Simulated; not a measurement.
## k-point convergence of GW for HfS2 (1T monolayer)

Wanted: mesh convergence of the gap correction in HfS2 (1T monolayer).

Program: an electronic-structure code. Level of theory: G0W0 on PBE, plane waves, PAW. Results are calculated unless marked as measured.

### Step 1. The starting structure

The cell holds 3 atoms: 1 Hf and 2 S. Its edges and angles: a = 3.656 Å, b = 3.656 Å, c = 29.000 Å, α = 90.0°, β = 90.0°, γ = 120.0°. Vacuum lies along c.

The structure was relaxed with PBE. The runs that relaxed it are not among those shown. Spin-orbit coupling is left out unless a step names it. The default PAW set here is soft_2. Its files were made with PBE. The Coulomb interaction is cut off across the vacuum.

### Step 2. The 3×3×1 mesh

Now the one-shot GW correction: screening in the RPA, then the self-energy of the levels asked for.

The input, input.yaml:

```yaml
crystal:
  lattice:
    - [3.6556486985, 0.0, 0.0]
    - [-1.8278243492, 3.1658846402, 0.0]
    - [0.0, 0.0, 29.0]
  atoms:
    - { symbol: Hf, position: [0.0, 0.0, 0.5] }
    - { symbol: S, position: [0.3333333333, 0.6666666667, 0.549798938] }
    - { symbol: S, position: [0.6666666667, 0.3333333333, 0.450201062] }
  periodic: [true, true, false]
kpoints:
  mp_grid: { grid: [3, 3, 1] }
hamiltonian:
  xc: pbe
scf:
  occupations: { method: fixed }
gw:
  n_empty_bands: 408
  ecut_chi: 66.0
  qp_bands: [v2, c2]
  qp_kpoints: band_edges
  screening: { model: contour_deformation }
```

On the command line:

```
$ dft run input.yaml --threads 3 --pin off --max-ram 92160MiB --backend cuda --events-out ev --progress --plain --runs-dir out --devices 1 --max-vram 13GiB  # rebuilt from the run's record
```

Numbers of over 12 decimals in the logs are rounded to 6 here.

The log of the run:

```text
GPUs: using 1 of 1 available (devices: 1).
Engine: dft, x86_64-unknown-linux-gnu
Pseudopotentials: kind: paw
Pseudopotential: Hf, paw, valence charge 26, recommended cutoff 420 eV (normal), Hf.paw
Pseudopotential: S, paw, valence charge 6, recommended cutoff 420 eV (normal), S.paw
Functional definition: PBE
  parameter kappa = 0.804
  parameter beta = 0.066725
  exchange = pbe_x(kappa = kappa, mu = beta*pi^2/3)
  correlation = pbe_c(beta = beta)
device memory: the entry about to start is reckoned to put 2.5 GiB on a device that reports 29.5 GiB free (of which the cap on the GPU budget leaves the run 13.0 GiB)
GPU FFT provider: cuFFT
GPU libraries: cuBLAS 13.8.2, cuFFT 12.4.0, cuSOLVER 12.3.4
Crystal: 3 atoms, lattice volume = 335.627 Å³
Basis set: ecut = 420 eV, 6433 PW (Γ)
Bands: 23, of which v1, the nominal top of the filled ones, is band 19 counted from 1 (18 counted from 0)
Symmetry: 12 space group operations
Space group: P-3m1 (ITA 164), of the structure as read, at distance tolerance 6.9e-5 Å
k-points: 3 of 9
Non-local potential: Hf, projectors of the file, l = 0: 3, l = 1: 2, l = 2: 2, l = 3: 3
Non-local potential: S, projectors of the file, l = 0: 2, l = 1: 2, l = 2: 2
PAW form: soft (Blöchl's): semilocal exchange-correlation on the pseudo side does not see the compensation charge
PAW one-centre angular grid: Hf, 590 points (default); XC on 64 Gauss nodes
PAW one-centre angular grid: S, 110 points (default); XC on 64 Gauss nodes
Initial density: superposition of atomic densities (neutral atoms: chi_scale 0, normalization atom), corrected by the library's trained network
Initial wavefunctions: pseudopotential atomic-orbital guess
GPU buffer pool allocated for 125000 grid points (all kernels)
GPU transforms: local potential and band sums: pruned to the plane-wave sphere, on 25×25×200
Functional: x = pbe(κ = 0.804, μ = 0.219515), c = pbe(β = 0.066725)
SCF iter   1: F=—  HF=-17530.009363 eV  |F-HF|=—  |Δ(HF+E_count)|=         —  Δρ=1.43e-3  dr2=1.09e-2  ethr=1.77e-3  ⟨swp⟩=7.0  Hψ=369  notcnv=0  defer=5
preconditioner: auto → none  [insulator: Δε(μ)=1.474 eV  Ē_g=11.717 eV  n_scr=16 (ndim 8)  ℏωp=11.1 eV  f_vac=0.779  ε∞_Penn≈1.9]
SCF iter   2: F=—  HF=-17530.011660 eV  |F-HF|=—  |Δ(HF+E_count)|=   2.30e-3  Δρ=1.13e-3  dr2=1.01e-2  ethr=2.87e-5  ⟨swp⟩=4.3  Hψ=222  notcnv=0  defer=5
SCF iter   3: F=—  HF=-17530.009818 eV  |F-HF|=—  |Δ(HF+E_count)|=   1.84e-3  Δρ=5.17e-4  dr2=7.44e-4  ethr=2.65e-5  ⟨swp⟩=3.0  Hψ=102  notcnv=0  defer=5
SCF iter   4: F=—  HF=-17530.010358 eV  |F-HF|=—  |Δ(HF+E_count)|=   5.40e-4  Δρ=1.58e-4  dr2=7.21e-5  ethr=1.96e-6  ⟨swp⟩=4.0  Hψ=183  notcnv=0  defer=5
SCF iter   5: F=—  HF=-17530.010454 eV  |F-HF|=—  |Δ(HF+E_count)|=   9.59e-5  Δρ=3.89e-5  dr2=2.75e-6  ethr=1.90e-7  ⟨swp⟩=2.7  Hψ=141  notcnv=0  defer=5
SCF iter   6: F=—  HF=-17530.010462 eV  |F-HF|=—  |Δ(HF+E_count)|=   8.58e-6  Δρ=1.71e-5  dr2=4.41e-7  ethr=7.23e-9  ⟨swp⟩=3.0  Hψ=168  notcnv=0  defer=5
SCF iter   7: F=-17530.010464 eV  HF=-17530.010464 eV  |F-HF|=1.76e-8  |Δ(HF+E_count)|=   1.18e-6  Δρ=2.29e-6  dr2=1.00e-8  ethr=2.63e-10  ⟨swp⟩=15.3  Hψ=401  notcnv=0
SCF 1 converged in 7 iterations: F = -17530.010464 eV  dr2 = 1.00e-8
[...]
device memory: the entry about to start is reckoned to put 3.3 GiB on a device that reports 30.8 GiB free (of which the cap on the GPU budget leaves the run 13.0 GiB)
NSCF: frozen V_eff on 3 k-points
[...]
device memory: the entry about to start is reckoned to put 5.1 GiB on a device that reports 30.8 GiB free (of which the cap on the GPU budget leaves the run 13.0 GiB)
NSCF: frozen V_eff on 3 k-points
G₀W₀ screening: q 1/3
[... further progress lines ...]
device memory: the entry about to start is reckoned to put 0.8 GiB on a device that reports 24.8 GiB free (of which the cap on the GPU budget leaves the run 13.0 GiB)
NSCF: frozen V_eff on 1 k-points
SCF converged after 7 iterations
Free energy (F): -17530.010464 eV
Harris-Foulkes:  -17530.010464 eV  (|F-HF|=1.76e-8)
Internal energy: -17530.010464 eV  (E = F + TS)
E sigma→0 (E₀):  -17530.010464 eV
Fermi energy:    -6.359497 eV
--- Per-component energies (eV) ---
  E_band       = -792.098670
  E_kinetic    = 633.431695
  E_local      = -75877.380107  (includes V_loc(G=0)·N_el)
  E_nonlocal   = -1187.137924
  E_hartree    = 37331.532891
  E_xc         = -493.620081
  E_vxc        = -440.114859  (∫ρ·V_xc dr)
  E_paw        = -8127.057294  (= ΣΔE_a)
  E_vpaw       = 1416.024439  (= ΣTr[D̂ρ^β])
  E_aug_tail   = 0.000002  (compensation charges beyond the density's cutoff)
  E_ewald      = 30190.220354
  E_smearing   = -0.000000  (= −TS)
  E_closure    = 0.000000  (closes the sum)
  Σ components = -17530.010464   (vs F -17530.010464, Δ=0.00e0)
--- Band table (eV) ---
  k-point 0: bands = [... 15 lower, -8.9870, -7.1879, -6.3595, -6.3595, -4.3579, -4.3579, -3.6136, -1.0760]
  k-point 1: bands = [... 15 lower, -8.8221, -8.7057, -7.4004, -7.1922, -4.9318, -2.7168, -2.4729, -0.7313]
  k-point 2: bands = [... 15 lower, -9.7418, -8.1800, -8.1800, -8.1025, -3.6677, -2.7867, -2.7867, -0.5200]
--- G₀W₀: contour deformation, 7 samples at zero and on the imaginary axis and 1 off it, 9 q-points, 408 empty bands' worth ---
  eigenvalues of the whole cell's RPA ε∞ on this k-mesh (on a slab, of 1 + 4πα/V) = 1.1549, 4.3075, 4.3075; static W/v taken at q = 0 is 0.448788
  gw.qp_kpoints: band_edges: 3 of 3 stored k-points solved, in 1 pass; an edge of the gap read off the rows below is read off those points alone
    ik  band        ε_KS         Σx   Σc(E_QP)       V_xc       Z   E_QP_lin       E_QP  E_QP is
     0    18     -6.3595   -18.9052     2.3031   -16.2695  0.7077    -6.6962    -6.6921  root
     0    19     -6.3595   -18.9052     2.3031   -16.2695  0.7077    -6.6962    -6.6921  root
     0    20     -4.3579   -10.4242    -4.7882   -15.8613  0.7138    -3.6907    -3.7090  root
     0    21     -4.3579   -10.4242    -4.7882   -15.8613  0.7138    -3.6907    -3.7090  root
     1    18     -7.4004   -18.5007     2.5044   -15.5703  0.6989    -7.8343    -7.8264  root
     1    19     -7.1922   -17.9025     2.4232   -15.1095  0.6968    -7.5676    -7.5619  root
     1    20     -4.9318    -9.8438    -4.1964   -14.5650  0.7187    -4.3964    -4.4071  root
     1    21     -2.7168   -11.3197    -5.3136   -17.3143  0.6882    -2.0269    -2.0357  root
     2    18     -8.1800   -18.2876     2.8039   -15.1178  0.6713    -8.5555    -8.5459  root
     2    19     -8.1025   -18.0772     2.9037   -14.6680  0.6867    -8.6215    -8.6080  root
     2    20     -3.6677   -10.1934    -4.9840   -15.7950  0.7086    -3.0344    -3.0502  root
     2    21     -2.7867   -11.0215    -4.9725   -16.6255  0.6921    -2.1452    -2.1553  root
```

It took 21 s on 1 × NVIDIA H100 80GB HBM3 (shared by 6 runs) with 3 threads of AMD EPYC 7R13 (Zen 3), shared host; peak memory 1.4 GiB; 21 s of CPU time.

This step gave:

```yaml
bands_summed: 427
plane_waves_in_the_screening_matrix: 429
q_points_in_the_mesh: 9
g0w0_gap_on_the_mesh: 2.285 eV
k_of_the_valence_top: 0, 0, 0
k_of_the_conduction_bottom: 0, 0.3333, 0
starting_gap_on_the_mesh: 1.428 eV
z_at_the_valence_top: 0.7077
z_at_the_conduction_bottom: 0.7187
least_direct_g0w0_gap_on_the_computed_points: 2.983 eV
```

The gap on the mesh goes from 1.43 eV to 2.28 eV, a correction of +0.86 eV. Between the two edge states, bare exchange in place of the xc potential would open the gap by 7.36 eV, and correlation takes back 6.50 eV.

### Step 3. The 6×6×1 mesh

A second mesh at equal bands and cutoff isolates the sampling error.

Edit input.yaml of step 2 so:

```diff
@@ -11,3 +11,3 @@
 kpoints:
-  mp_grid: { grid: [3, 3, 1] }
+  mp_grid: { grid: [6, 6, 1] }
 hamiltonian:
```

The log of the run:

```text
GPUs: using 1 of 1 available (devices: 1).
[...]
GPU FFT provider: cuFFT
GPU libraries: cuBLAS 13.8.2, cuFFT 12.4.0, cuSOLVER 12.3.4
Crystal: 3 atoms, lattice volume = 335.627 Å³
Basis set: ecut = 420 eV, 6433 PW (Γ)
Bands: 23, of which v1, the nominal top of the filled ones, is band 19 counted from 1 (18 counted from 0)
Symmetry: 12 space group operations
[...]
k-points: 7 of 36
[...]
GPU buffer pool allocated for 125000 grid points (all kernels)
[...]
SCF iter   1: F=—  HF=-17530.193916 eV  |F-HF|=—  |Δ(HF+E_count)|=         —  Δρ=6.61e-4  dr2=1.94e-3  ethr=1.77e-3  ⟨swp⟩=7.3  Hψ=883  notcnv=0  defer=13
[...]
SCF iter   6: F=-17530.195467 eV  HF=-17530.195466 eV  |F-HF|=1.11e-6  |Δ(HF+E_count)|=   2.63e-5  Δρ=6.93e-6  dr2=8.14e-8  ethr=2.63e-10  ⟨swp⟩=14.3  Hψ=1111  notcnv=0
SCF 1 converged in 6 iterations: F = -17530.195467 eV  dr2 = 8.14e-8
[...]
0    18     -6.4094   -18.5829     1.8340   -16.2665  0.7307    -6.8990    -6.8918  root
     0    19     -6.4094   -18.5829     1.8340   -16.2665  0.7307    -6.8990    -6.8918  root
     0    20     -4.3417   -10.7056    -4.3605   -15.8582  0.7352    -3.5256    -3.5496  root
     0    21     -4.3417   -10.7056    -4.3605   -15.8582  0.7352    -3.5256    -3.5496  root
     1    18     -6.9791   -18.0941     1.7983   -15.7912  0.7260    -7.4921    -7.4836  root
     1    19     -6.8446   -17.8521     2.1619   -15.1237  0.7192    -7.4229    -7.4111  root
     1    20     -4.4567   -10.3685    -4.1380   -15.2541  0.7366    -3.6884    -3.7091  root
     1    21     -3.5875   -11.1632    -4.5160   -16.4701  0.7193    -2.7709    -2.7966  root
[...]
6    18     -8.2088   -18.3240     2.6635   -15.1210  0.6805    -8.7620    -8.7483  root
     6    19     -8.1409   -18.0895     2.7530   -14.6820  0.7018    -8.8154    -8.7954  root
     6    20     -3.6396   -10.2412    -4.7460   -15.7625  0.7269    -2.8403    -2.8643  root
     6    21     -2.7853   -10.9791    -4.8316   -16.6104  0.7034    -1.9609    -1.9856  root
[key lines of the parts left out:]
SCF converged after 6 iterations
Free energy (F): -17530.195467 eV
Fermi energy:    -6.409423 eV
```

The job ended after 42 s (1 × NVIDIA H100 80GB HBM3 (shared by 6 runs) with 3 threads; peak memory 1.8 GiB).

This step gave:

```
bands summed                                 : 427
plane waves in the screening matrix          : 429
q-points in the mesh                         : 36
G0W0 gap on the mesh                         : 2.484 eV
k of the valence top                         : 0, 0, 0
k of the conduction bottom                   : 0, -0.5, 0
starting gap on the mesh                     : 1.315 eV
Z at the valence top                         : 0.7307
Z at the conduction bottom                   : 0.7401
least direct G0W0 gap on the computed points : 3.342 eV
```

Against the run with 3×3×1 mesh, 408 empty bands, screening to 66 eV, the gap moves by +0.20 eV, while the start moved by −0.11 eV. A band edge is found at another k point on this mesh.

### Step 4. The 12×12×1 mesh

Edit input.yaml of step 3 so:

```diff
@@ -11,3 +11,3 @@
 kpoints:
-  mp_grid: { grid: [6, 6, 1] }
+  mp_grid: { grid: [12, 12, 1] }
 hamiltonian:
```

The log of the run:

```text
GPUs: using 1 of 1 available (devices: 1).
[...]
GPU FFT provider: cuFFT
GPU libraries: cuBLAS 13.8.2, cuFFT 12.4.0, cuSOLVER 12.3.4
Crystal: 3 atoms, lattice volume = 335.627 Å³
Basis set: ecut = 420 eV, 6433 PW (Γ)
Bands: 23, of which v1, the nominal top of the filled ones, is band 19 counted from 1 (18 counted from 0)
Symmetry: 12 space group operations
[...]
k-points: 19 of 144
[...]
1    21     -4.0932   -10.9968    -4.2661   -16.0824  0.7379    -3.2492    -3.2738  root
[...]
18    18     -8.2112   -18.3284     2.6337   -15.1212  0.6891    -8.8044    -8.7847  root
    18    19     -8.1442   -18.0892     2.7197   -14.6834  0.7072    -8.8519    -8.8303  root
    18    20     -3.6355   -10.2478    -4.6978   -15.7586  0.7342    -2.7969    -2.8226  root
    18    21     -2.7836   -10.9731    -4.8035   -16.6079  0.7106    -1.9201    -1.9523  root
[key lines of the parts left out:]
SCF converged after 7 iterations
Free energy (F): -17530.205558 eV
Fermi energy:    -6.413964 eV
```

Elapsed: 2.9 min, on 1 × NVIDIA H100 80GB HBM3 (shared by 6 runs) with 3 threads; peak memory 2.8 GiB.

This step gave:

| Quantity | Value |
| --- | --- |
| bands summed | 427 |
| plane waves in the screening matrix | 429 |
| G0W0 gap on the mesh | 2.556 eV |
| k of the valence top | 0, 0, 0 |
| k of the conduction bottom | 0, -0.5, 0 |
| starting gap on the mesh | 1.322 eV |
| least direct G0W0 gap on the computed points | 3.409 eV |

Against the run with 6×6×1 mesh, 408 empty bands, screening to 66 eV, the gap moves by +0.07 eV.

### Step 5. The meshes together

Times are wall times on 1 × NVIDIA H100 80GB HBM3 (shared by 6 runs) with 3 threads of AMD EPYC 7R13 (Zen 3), shared host, good to a factor of about two.

```
   mesh  points  irreducible  start (eV)  G0W0 (eV)  shift (eV)  mean of 1 + 4πα/V (set by the cell height)     time
  3×3×1       9            3       1.428      2.285      +0.857                                        3.26     21 s
  6×6×1      36            7       1.315      2.484      +1.168                                        2.41     42 s
12×12×1     144           19       1.322      2.556      +1.234                                        2.20  2.9 min
```

### Step 6. Results

* 3×3×1: 2.285 eV (shift +0.857)
* 6×6×1: 2.484 eV (shift +1.168)
* 12×12×1: 2.556 eV (shift +1.234)
* settings: PBE start, 408 empty bands, 66 eV

In words: The shift is +0.86 eV on 3×3×1 and +1.23 eV on 12×12×1; the last step moves it by +0.066 eV. The mean of 1 + 4πα/V (set by the cell height) ranges from 2.20 to 3.26 and ends at 2.20; the coarsest mesh overstates it. The starting gap changes too, by 0.11 eV, since the meshes hold different points and converge the density differently. From 9 to 144 points the time grows 8.6-fold. Bands and cutoff are modest here, so the values stand off the basis limit. The many-body steps are scalar-relativistic: spin-orbit coupling is not in them.

[Paths, hosts, dates, memory and timing lines, banners, echoed tables and standing remarks are left out of the program output.]

[Logs are printed without paths, hosts, clocks, repeated set-up lines and the standing remarks that a program may print on its own settings, such as how far it seeks lower states.]

[Runs of the session that timed out or met a known fault of the program may be left out.]

[Cells called generated may have been cut or substituted from an entry of the Crystallography Open Database or the Materials Project.]

[Hosts, paths, dates, database ids (printed as entryN), source tags and the programs' standing remarks are cut or masked in the printed files.]
